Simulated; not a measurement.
# Br on Sc(0001): change of the work function, part 3 of 6

Aim: the work function of Sc(0001) at several coverages of Br (hcp site), and the dipole that each adsorbate carries.

Plane-wave DFT, PBEsol, built-in PAW (the session's first sound run).

So far, work function, upper face (eV): step 2 (the clean slab) 3.62; step 3 (37 atoms, coverage 0.111 ML, cell 3x3) 3.59.

## 4. The covered slab, k-mesh 5×5×1, coverage 0.25 ML

System of this step: Br/Sc(0001). The cell holds 17 atoms: 16 Sc and 1 Br. Its edges and angles: a = 6.620 Å, b = 6.620 Å, c = 27.994 Å, α = 90.0°, β = 90.0°, γ = 60.0°. Vacuum lies along c.

Another coverage, to see how the dipoles act on each other as their distance changes.

Contents of input.yaml:

```yaml
crystal:
  lattice:
    - [6.62, 0.0, 0.0]
    - [3.31, 5.733088173, 0.0]
    - [0.0, 0.0, 27.9939766283]
  atoms:
    - { symbol: Sc, position: [0.3333333333, 0.3333333333, 0.3214977322] }
    - { symbol: Sc, position: [0.0, 0.0, 0.4157347902] }
    - { symbol: Sc, position: [0.3333333333, 0.3333333333, 0.5065873967] }
    - { symbol: Sc, position: [0.0, 0.0, 0.5938179019] }
    - { symbol: Sc, position: [0.3333333333, 0.8333333333, 0.3214977322] }
    - { symbol: Sc, position: [0.0, 0.5, 0.4157347902] }
    - { symbol: Sc, position: [0.3333333333, 0.8333333333, 0.5065873967] }
    - { symbol: Sc, position: [0.0, 0.5, 0.5938179019] }
    - { symbol: Sc, position: [0.8333333333, 0.3333333333, 0.3214977322] }
    - { symbol: Sc, position: [0.5, 0.0, 0.4157347902] }
    - { symbol: Sc, position: [0.8333333333, 0.3333333333, 0.5065873967] }
    - { symbol: Sc, position: [0.5, 0.0, 0.5938179019] }
    - { symbol: Sc, position: [0.8333333333, 0.8333333333, 0.3214977322] }
    - { symbol: Sc, position: [0.5, 0.5, 0.4157347902] }
    - { symbol: Sc, position: [0.8333333333, 0.8333333333, 0.5065873967] }
    - { symbol: Sc, position: [0.5, 0.5, 0.5938179019] }
    - { symbol: Br, position: [0.3333333333, 0.3333333333, 0.6785022678] }
kpoints:
  mp_grid: { grid: [5, 5, 1] }
hamiltonian:
  xc: pbesol
scf:
  occupations: { method: fermi_dirac, width: 0.1 }
  convergence: { dr2_threshold: 1.0e-08 }
efield:
  axis: 3
  dipole_correction: true
  ramp_position: 0.97
  ramp_width: 0.06
relax:
  f_tol: 0.02
  max_steps: 60
  constraints: [{ sites: [0, 1, 4, 5, 8, 9, 12, 13] }]
output:
  bader: true
  dos: { projected: true, e_range: [-8, 4] }
  write_potential: true
  write_density: true
  volumetric_format: npy
  elf: true
```

Run with:

```sh
$ dft run input.yaml --threads 8 --pin off --max-ram 12288MiB --backend cpu --events-out ev --progress --plain --runs-dir out
```

Numbers of over 12 decimals in the logs are rounded to 6 here.

The log of the run:

```text
[...]
Crystal: 17 atoms, lattice volume = 1062.457 Å³
Basis set: ecut = 420 eV, 20733 PW (Γ), exchange–correlation on 90×90×384 points (8 copies of the dense FFT grid, shifted against one another)
Bands: 110, of which v1, the nominal top of the filled ones, is band 92 counted from 1 (91 counted from 0)
Symmetry: 6 space group operations
[...]
k-points: 5 of 25 (time reversal used)
[...]
SCF iter   1: F=—  HF=-36515.509785 eV  |F-HF|=—  |Δ(HF+E_count)|=         —  Δρ=4.66e-3  dr2=3.39e0  ethr=1.77e-3  p=-0.057 e·Å  D=-9.68e-3 V/Å  ΔV_dip=0.27 eV  dr2_dipole=2.06e-1  V_vac-E_F(+/−)=3.90/3.63 eV  ⟨swp⟩=12.6  Hψ=3085  notcnv=0
[...]
SCF iter  11: F=-36515.391945 eV  HF=-36515.391945 eV  |F-HF|=7.49e-10  |Δ(HF+E_count)|=   9.38e-9  Δρ=2.71e-7  dr2=2.84e-9  ethr=5.46e-12  p=-0.056 e·Å  D=-9.56e-3 V/Å  ΔV_dip=0.27 eV  dr2_dipole=3.23e-10  V_vac-E_F(+/−)=3.97/3.70 eV  ⟨swp⟩=9.8  Hψ=3465  notcnv=0
SCF 1 converged in 11 iterations: F = -36515.391945 eV  dr2 = 2.84e-9
[...]
relax step   1: F+E_penalty+E_count = -36515.39194533 eV  Δ(F+E_penalty+E_count) = +0.000e0 eV  max|allowed force component| = 1.222e0 eV/Å  Δτ_max = 0.0000 Å  (11 SCF iters, accepted)
[...]
SCF iter  10: F=-36515.629498 eV  HF=-36515.629498 eV  |F-HF|=2.01e-9  |Δ(HF+E_count)|=   1.82e-8  Δρ=4.70e-7  dr2=8.15e-9  ethr=1.00e-12  p=0.010 e·Å  D=1.69e-3 V/Å  ΔV_dip=-0.05 eV  dr2_dipole=4.34e-13  V_vac-E_F(+/−)=3.65/3.70 eV  ⟨swp⟩=8.2  Hψ=4129  notcnv=0
SCF 2 converged in 10 iterations: F = -36515.629498 eV  dr2 = 8.15e-9
relax step   2: F+E_penalty+E_count = -36515.62949796 eV  Δ(F+E_penalty+E_count) = -2.376e-1 eV  max|allowed force component| = 5.441e-1 eV/Å  Δτ_max = 0.1943 Å  (10 SCF iters, accepted)
[...]
SCF iter  10: F=-36515.647191 eV  HF=-36515.647191 eV  |F-HF|=1.12e-9  |Δ(HF+E_count)|=   1.24e-8  Δρ=3.04e-7  dr2=3.79e-9  ethr=5.46e-12  p=0.052 e·Å  D=8.93e-3 V/Å  ΔV_dip=-0.25 eV  dr2_dipole=4.63e-10  V_vac-E_F(+/−)=3.45/3.70 eV  ⟨swp⟩=10.8  Hψ=3775  notcnv=0
SCF 3 converged in 10 iterations: F = -36515.647191 eV  dr2 = 3.79e-9
relax step   3: F+E_penalty+E_count = -36515.64719083 eV  Δ(F+E_penalty+E_count) = -1.769e-2 eV  max|allowed force component| = 4.675e-1 eV/Å  Δτ_max = 0.1979 Å  (10 SCF iters, accepted)
[...]
relax step   4: F+E_penalty+E_count = -36515.66680045 eV  Δ(F+E_penalty+E_count) = -1.961e-2 eV  max|allowed force component| = 2.197e-2 eV/Å  Δτ_max = 0.0863 Å  (10 SCF iters, accepted)
SCF iter   1: F=—  HF=-36515.666845 eV  |F-HF|=—  |Δ(HF+E_count)|=         —  Δρ=1.46e-4  dr2=1.22e-3  ethr=1.43e-6  p=0.036 e·Å  D=6.09e-3 V/Å  ΔV_dip=-0.17 eV  dr2_dipole=5.34e-5  V_vac-E_F(+/−)=3.53/3.70 eV  ⟨swp⟩=2.2  Hψ=846  notcnv=0
[...]
SCF iter   7: F=-36515.666884 eV  HF=-36515.666884 eV  |F-HF|=3.60e-9  |Δ(HF+E_count)|=   8.09e-9  Δρ=3.09e-7  dr2=2.33e-9  ethr=5.46e-12  p=0.037 e·Å  D=6.25e-3 V/Å  ΔV_dip=-0.18 eV  dr2_dipole=8.94e-11  V_vac-E_F(+/−)=3.53/3.70 eV  ⟨swp⟩=10.4  Hψ=3718  notcnv=0
SCF 5 converged in 7 iterations: F = -36515.666884 eV  dr2 = 2.33e-9
relax step   5: F+E_penalty+E_count = -36515.66688414 eV  Δ(F+E_penalty+E_count) = -8.369e-5 eV  max|allowed force component| = 7.437e-3 eV/Å  Δτ_max = 0.0043 Å  (7 SCF iters, accepted)
[...]
SCF converged after 7 iterations
Free energy (F): -36515.666884 eV
[...]
Internal energy: -36514.466693 eV  (E = F + TS)
E sigma→0 (E₀):  -36515.066789 eV
Entropy (-TS):   -1.200191 eV (-70.599 meV/atom)
Fermi energy:    1.519356 eV
Dipole field:    D = 0.006258 V/Å  (p = 0.036745 e·Å, saw-weighted, corrected)
Work function:   Φ+ = 3.5265 eV   Φ− = 3.7017 eV
[...]
--- Forces (eV/Å), atoms counted from 1 ---
  atom   1  Sc     0.00000000     0.00000000     0.37260317
  atom   2  Sc    -0.00000000    -0.00000000    -0.29889167
  atom   3  Sc     0.00000000     0.00000000    -0.00743701
  atom   4  Sc    -0.00000000    -0.00000000    -0.00122197
  atom   5  Sc     0.00167507    -0.00096710     0.36550336
  atom   6  Sc     0.00263341    -0.00152040    -0.38943577
  atom   7  Sc    -0.00062586     0.00036134    -0.00022466
  atom   8  Sc     0.00115626    -0.00066756     0.00261912
  atom   9  Sc     0.00000000     0.00193420     0.36550336
  atom  10  Sc    -0.00000000     0.00304080    -0.38943577
  atom  11  Sc     0.00000000    -0.00072268    -0.00022466
  atom  12  Sc    -0.00000000     0.00133513     0.00261912
  atom  13  Sc    -0.00167507    -0.00096710     0.36550336
  atom  14  Sc    -0.00263341    -0.00152040    -0.38943577
  atom  15  Sc     0.00062586     0.00036134    -0.00022466
  atom  16  Sc    -0.00115626    -0.00066756     0.00261912
  atom  17  Br    -0.00000000    -0.00000000    -0.00043692
  max |Σ_I F_I| component: 1.72e-6 eV/Å
--- Band table (eV; the first three rows and the last of 5) ---
  k-point 0: bands = [... 88 lower, 1.2888, 1.2888, 1.3587, 1.3845, 1.3845, 1.6075, 1.7156, 2.0188, ... 14 higher]
  k-point 1: bands = [... 88 lower, 1.3559, 1.3655, 1.4071, 1.4135, 1.4448, 1.6155, 1.7231, 1.9189, ... 14 higher]
  k-point 2: bands = [... 88 lower, 1.3773, 1.4726, 1.5164, 1.5218, 1.5517, 1.6356, 1.6780, 1.7017, ... 14 higher]
  k-point 4: bands = [... 88 lower, 1.4005, 1.4306, 1.5093, 1.5252, 1.5864, 1.6431, 1.6815, 1.7407, ... 14 higher]
--- Relaxed structure (5 steps of the walk, 5 accepted, 0 SCFs on fresh bases) ---
  F+E_penalty+E_count = -36515.66688414 eV   max|allowed force component| = 7.437e-3 eV/Å
  atoms:
    - { symbol: Sc, position: [0.333333, 0.333333, 0.3214977322] }
[...]
- { symbol: Sc, position: [0.333333, 0.333333, 0.506914] }
    - { symbol: Sc, position: [1.4376398597701916e-17, 1.632680918509386e-17, 0.591026] }
    - { symbol: Sc, position: [0.333333, 0.833333, 0.3214977322] }
    - { symbol: Sc, position: [-2.7755575615628914e-17, 0.5, 0.4157347902] }
    - { symbol: Sc, position: [0.335474, 0.832263, 0.506997] }
    - { symbol: Sc, position: [0.0012105, 0.499395, 0.595769] }
    - { symbol: Sc, position: [0.833333, 0.333333, 0.3214977322] }
    - { symbol: Sc, position: [0.500000, 1.632680918509386e-17, 0.4157347902] }
    - { symbol: Sc, position: [0.832263, 0.335474, 0.506997] }
    - { symbol: Sc, position: [0.499395, 0.0012105, 0.595769] }
    - { symbol: Sc, position: [0.833333, 0.833333, 0.3214977322] }
    - { symbol: Sc, position: [0.5, 0.5, 0.4157347902] }
    - { symbol: Sc, position: [0.832263, 0.832263, 0.506997] }
    - { symbol: Sc, position: [0.499395, 0.499395, 0.595769] }
    - { symbol: Br, position: [0.333333, 0.333333, 0.667422] }
--- Bader charges: 17 sites ---
  site symbol  charge [e]  shift [e] shared [e]
     0     Sc     -0.0940     0.0000    -0.1266
     1     Sc      0.2261     0.0000     0.1326
     2     Sc      0.2941     0.0000     0.2462
     3     Sc     -0.5914     0.0000    -0.5914
     4     Sc     -0.0922     0.0000    -0.1239
     5     Sc      0.2228     0.0000     0.1008
     6     Sc      0.3550     0.0000     0.1957
     7     Sc      0.2583     0.0000     0.2165
     8     Sc     -0.0922     0.0000    -0.1239
     9     Sc      0.2228     0.0000     0.1008
    10     Sc      0.3550     0.0000     0.1957
    11     Sc      0.2582     0.0000     0.2165
    12     Sc     -0.0922     0.0000    -0.1239
    13     Sc      0.2228     0.0000     0.1008
    14     Sc      0.3550     0.0000     0.1957
    15     Sc      0.2583     0.0000     0.2165
    16     Br     -0.8282     0.0000    -0.8282
  maxima off the nuclei: 7, with 1.2382 electrons
[...]
charge, to which what the maxima have on the atom's side is counted
  estimated error of the sums over rays = 8.5e-4 e
```

Run time: 60 s. Hardware: 8 threads of Arm Neoverse V2, shared host; peak memory 3 GiB; 7.7 min of CPU time.

Step by step:

```
step  energy less that of the first step (eV)  largest force component (eV/Å)
   1                                   0.0000                          1.2222
   2                                  -0.2376                          0.5441
   3                                  -0.2552                          0.4675
   4                                  -0.2749                          0.0220
   5                                  -0.2749                          0.0074
```

The run keeps the 6 symmetry operations that it works with, so distortions that break them were not tested.

The atoms that moved most (Å):

```
atom      dx      dy      dz  length
Br17   0.000   0.000  -0.310   0.310
 Sc4   0.000   0.000  -0.078   0.078
Sc16  -0.006  -0.003   0.055   0.055
Sc12   0.000   0.007   0.055   0.055
 Sc8   0.006  -0.003   0.055   0.055
Sc15  -0.011  -0.006   0.011   0.017
Sc11   0.000   0.012   0.011   0.017
 Sc7   0.011  -0.006   0.011   0.017
```

Final coordinates:

```xyz
17
Lattice="6.6200 0.0000 0.0000 3.3100 5.7331 0.0000 0.0000 0.0000 27.9940" Properties=species:S:1:pos:R:3
Sc    3.3100    1.9110    9.0000
Sc    0.0000    0.0000   11.6381
Sc    3.3100    1.9110   14.1905
Sc    0.0000    0.0000   16.5452
Sc    4.9650    4.7776    9.0000
Sc    1.6550    2.8665   11.6381
Sc    4.9756    4.7714   14.1928
Sc    1.6610    2.8631   16.6779
Sc    6.6200    1.9110    9.0000
Sc    3.3100    0.0000   11.6381
Sc    6.6200    1.9233   14.1928
Sc    3.3100    0.0069   16.6779
Sc    8.2750    4.7776    9.0000
Sc    4.9650    2.8665   11.6381
Sc    8.2644    4.7714   14.1928
Sc    4.9590    2.8631   16.6779
Br    3.3100    1.9110   18.6838
```

This step gave:

```yaml
energy_at_zero_smearing: -36515.0668 eV
work_function_upper_face: 3.526 eV
work_function_lower_face: 3.702 eV
dipole_along_the_normal: 0.03675 e·Å
step_between_the_vacuum_levels: -0.1752 eV
```

The density of states has structure finer than the step of the table below, so its rows give means over 0.25 eV, whole bins alone (the curve runs from -8 to 0.72 eV). Peaks (eV: height): -5.020: 52.0, -0.480: 55.9, -0.120: 70.0, 0.000: 95.7, 0.090: 49.9, 0.240: 45.2, 0.450: 56.5.

Table of density of states by energy, zero at the Fermi level; means over each step:

```
energy (eV)  density of states (states/eV a cell)
      -5.75                                     0
      -5.50                                  2.70
      -5.25                                  5.16
      -5.00                                  10.4
      -4.75                                 0.406
      -4.50                                  1.49
      -4.25                                  1.55
      -4.00                                  1.95
      -3.75                                  3.18
      -3.50                                  4.61
      -3.25                                  3.17
      -3.00                                  1.66
      -2.75                                  6.36
      -2.50                                  8.45
      -2.25                                  4.94
      -2.00                                  5.10
      -1.75                                  14.8
      -1.50                                  8.53
      -1.25                                  17.0
      -1.00                                  14.0
      -0.75                                  19.7
      -0.50                                  23.2
      -0.25                                  29.7
       0.00                                  44.8
       0.25                                  27.4
       0.50                                  31.6
```

Projected DOS per atom over height of the atomic layer and energy from the Fermi level. Layers: Sc4 Sc4 Sc4 Sc4 Br from below.

Ten even steps from '_' (0.0 states/eV) to '@' (8.6 states/eV), each cell a mean:
```
::____::__
::....::__
::..::::__
........__
........__
__________
__________
__________
__________
__________
__________
__________
__________
__________
________@@
________==
__________
__________
__________
__________
__________
__________
```
Columns: height of the atomic layer (Å) from 9 to 18.7 (not evenly spaced); rows upwards: energy from the Fermi level (eV) from -7.96 to 0.645.

Electrostatic potential energy in the ca plane at fractional y = 0.333, with atoms of Sc and Br within 0.2 Å of it. With pseudopotentials it is smooth inside the atoms' cores, unlike the true potential.

Ten even steps from '0' (-47 eV) to '9' (5 eV), each cell a mean:
```
78999889998655789998899999999999999999999999
58999999987300479999999999999999999999999999
37999999986100268999999999999999999999999999
47999999986200279999999999999999999999999999
68999999997533589999999999999999999999999999
89998888999877899988889999999999999999999999
99998778999999999887788999999999999999999999
99987778999999999876788999999999999999999999
99998778999888999987788988999999999999999999
78999889998655789998888754689999999999999999
58999999987300479999998300169999999999999999
37999999986100269999997100048999999999999999
47999999986100279999997100059999999999999999
68999999997533589999998521389999999999999999
89998888999877899988888877899999999999999999
99998778999999999877788999999999999999999999
99987778999999999876788999999999999999999999
99998778999888999987789999999999999999999999
```
Columns run along c (16.0 Å, from fractional 0.35 to 0.92 of the cell; values clipped at the 3rd and 97th percentile), rows up along a (6.6 Å). Atoms in or near the plane, at fractional coordinates: Sc at (0.51, 0.33), Sc at (0.51, 0.83), Br at (0.67, 0.33).

Valence density in the ca plane at fractional y = 0.333, with atoms of Sc and Br within 0.2 Å of it. It is the smooth field of the valence electrons, not physical close to the nuclei.

Ten steps, logarithmic in the rise over the least value, from '0' (0.0 e/Å³) to '9' (7.0 e/Å³), each cell a mean:
```
32222222222455422222211000000000000000000000
63222222224798732222211000000000000000000000
73222222225899842222211000000000000000000000
63222222224899742222211000000000000000000000
42222222223677532222211000000000000000000000
22222222222343322222221000000000000000000000
22222332222222222233321100000000000000000000
22223443222222222234321111100000000000000000
22222332222222222233322333321000000000000000
32222222222465422222223455532000000000000000
63222222224798732222234555653100000000000000
73222222225899842222235643553100000000000000
63222222224899742222234655653100000000000000
42222222223677532222224556542100000000000000
22222222222343322222223444421000000000000000
22222332222222222233322222210000000000000000
22223443222222222234421111000000000000000000
22222332222222222233321000000000000000000000
```
Columns run along c (16.0 Å, from fractional 0.35 to 0.92 of the cell), rows up along a (6.6 Å). Atoms in or near the plane, at fractional coordinates: Sc at (0.51, 0.33), Sc at (0.51, 0.83), Br at (0.67, 0.33).

ELF in the ca plane at fractional y = 0.333, with atoms of Sc and Br within 0.2 Å of it. It is the smooth field of the valence electrons, not physical close to the nuclei.

Ten even steps from '0' (0.00) to '9' (0.89), each cell a mean:
```
11332112321355213332222110000000000000000000
51356555422777622666555421000000000000000000
71368887514733732688887642000000000000000000
61367777523755732677776531000000000000000000
31344334421577413543333210000000000000000000
12321111331122123211111100000000000000000000
45311211244222343112200011110000000000000000
55311221245433453113200245542100000000000000
24321111232111133211102688875310000000000000
11332122321355213421126999997521000000000000
51356556522777623663248954799631000000000000
71368887514724732775358710499741000000000000
61367777513756722674358821599741000000000000
31344334421577413542137987998631000000000000
12321111331122123311014899986420000000000000
45311211244222344112101467764210000000000000
55311221245433453113210123321000000000000000
24321111243111133212100000000000000000000000
```
Columns run along c (16.0 Å, from fractional 0.35 to 0.92 of the cell), rows up along a (6.6 Å). Atoms in or near the plane, at fractional coordinates: Sc at (0.51, 0.33), Sc at (0.51, 0.83), Br at (0.67, 0.33).

The relaxation took 5 steps and lowered the energy by 0.27 eV; the largest force on the free atoms ends at 0.0074 eV/Å.

By hand: a sheet of dipoles makes a step −p/(ε₀A) in the electron's potential. With e/ε₀ = 180.95 V·Å, p = 0.03675 e·Å and A = 37.95 Å², that is −180.95 × (0.03675) / 37.95 = -0.175 eV, and the two vacuum levels of the run differ by -0.175 eV.

The covered face has 3.53 eV, -0.09 eV against the clean one; the bare back face has moved by +0.00 eV, a measure of how thin the slab is.

(Part 3 of 6 ends here.)

[Logs are printed without paths, hosts, clocks, repeated set-up lines and the standing remarks that a program may print on its own settings, such as how far it seeks lower states.]

[Hosts, paths, dates, database ids (printed as entryN), source tags and the programs' standing remarks are cut or masked in the printed files.]

[Maps of the electrostatic potential energy from the program leave out the sawtooth potential of an applied field or a dipole correction, so their vacuum need not be flat; planar profiles and work functions include it.]

[The density of states shown here was stored with 400 of the rows of the run's finer table, so its peaks can read low, often by over a quarter, or be missed, and its means over a window can be off by a tenth or more.]
